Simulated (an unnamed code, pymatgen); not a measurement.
**Indexing a powder pattern**

A single-phase powder gives the lines below with neutrons of λ = 1.1545 Å. It contains Tl, Au and Ag.

The pattern is calculated, not measured: kinematic powder neutron diffraction, constant wavelength, bound coherent scattering lengths of natural elements, Lorentz factor 1/(sin² θ cos θ), nuclear scattering alone (pymatgen; isotropic B of 0.33 Å² (Tl), 0.35 Å² (Au) and 0.37 Å² (Ag)). Listed are lines of intensity 2 or more between 0° and 80°, the first 20.

| 2θ (°) | I |
| --- | --- |
| 13.504 | 5.2 |
| 14.253 | 2.7 |
| 19.683 | 10.8 |
| 23.500 | 25.1 |
| 27.201 | 20.5 |
| 27.591 | 100.0 |
| 28.732 | 30.0 |
| 30.837 | 24.7 |
| 37.446 | 20.2 |
| 39.133 | 5.7 |
| 39.979 | 19.4 |
| 41.308 | 8.4 |
| 43.913 | 40.8 |
| 45.947 | 2.1 |
| 48.070 | 33.5 |
| 50.206 | 31.8 |
| 51.094 | 11.3 |
| 52.238 | 9.0 |
| 52.425 | 3.3 |
| 56.107 | 5.2 |

Q: What are the crystal system, the lattice parameters and the possible space groups?

The lines index on hexagonal axes, where 1/d² = 4(h² + hk + k²)/(3a²) + l²/c². Least squares over the listed lines gives 4/(3a²) = 0.041486 and 1/c² = 0.046188 Å⁻².

| 2θ (°) | 1/d² obs | hkl | 1/d² calc |
| --- | --- | --- | --- |
| 13.504 | 0.04148 | 100 | 0.04149 |
| 14.253 | 0.04619 | 001 | 0.04619 |
| 19.683 | 0.08767 | 101 | 0.08767 |
| 23.500 | 0.12445 | 110 | 0.12446 |
| 27.201 | 0.16595 | 200 | 0.16594 |
| 27.591 | 0.17064 | 111 | 0.17065 |
| 28.732 | 0.18475 | 002 | 0.18475 |
| 30.837 | 0.21213 | 201 | 0.21213 |
| 37.446 | 0.30922 | 112 | 0.30921 |
| 39.133 | 0.33659 | 211 | 0.33659 |
| 39.979 | 0.35070 | 202 | 0.35069 |
| 41.308 | 0.37337 | 300 | 0.37337 |
| 43.913 | 0.41956 | 301 | 0.41956 |
| 45.947 | 0.45717 | 103 | 0.45718 |
| 48.070 | 0.49784 | 220 | 0.49783 |
| 50.206 | 0.54014 | 113 | 0.54015 |
| 51.094 | 0.55813 | 302 | 0.55812 |
| 52.238 | 0.58163 | 203 | 0.58163 |
| 52.425 | 0.58550 | 311 | 0.58550 |
| 56.107 | 0.66376 | 400 | 0.66377 |

Cell: a = 5.6692 Å, c = 4.6530 Å; volume 129.5 Å³.

In the true structure no condition holds for general hkl: the lattice is primitive. The space group sets no further condition on zones or rows. Absences alone leave P3, P-3, P312, P321, P3m1, P31m, P-31m, P-3m1, P6, P-6, P6/m, P622, P6mm, P-6m2, P-62m and P6/mmm; intensities must choose among them.

The lines alone don't give the cell's content. In the model, 1 formula unit of TlAg3Au2 fills the cell, 21.6 Å³ a site, density 11.82 g/cm³.

Structure used (TlAg3Au2, P6/mmm (no. 191)):

| site | atom | x | y | z |
| --- | --- | --- | --- | --- |
| 1a | Tl | 0 | 0 | 0 |
| 2c | Au | 2/3 | 1/3 | 0 |
| 3g | Ag | 0 | 1/2 | 1/2 |

A made-up structure: cell and coordinates come from a PBE relaxation of a made-up starting structure.

Run times and hardware (TlAg3Au2), all on 4 threads of Arm Neoverse V1, shared host:

| program | run | level | atoms | k-mesh | cutoff | wall time |
| --- | --- | --- | --- | --- | --- | --- |
| pymatgen | neutron powder pattern | – | – | – | – | 1.5 s |
| unnamed code | cell relaxation | PBE | 6 | 6×6×7 | 420 eV | 24 s |

[A formula made up here can match a known compound.]
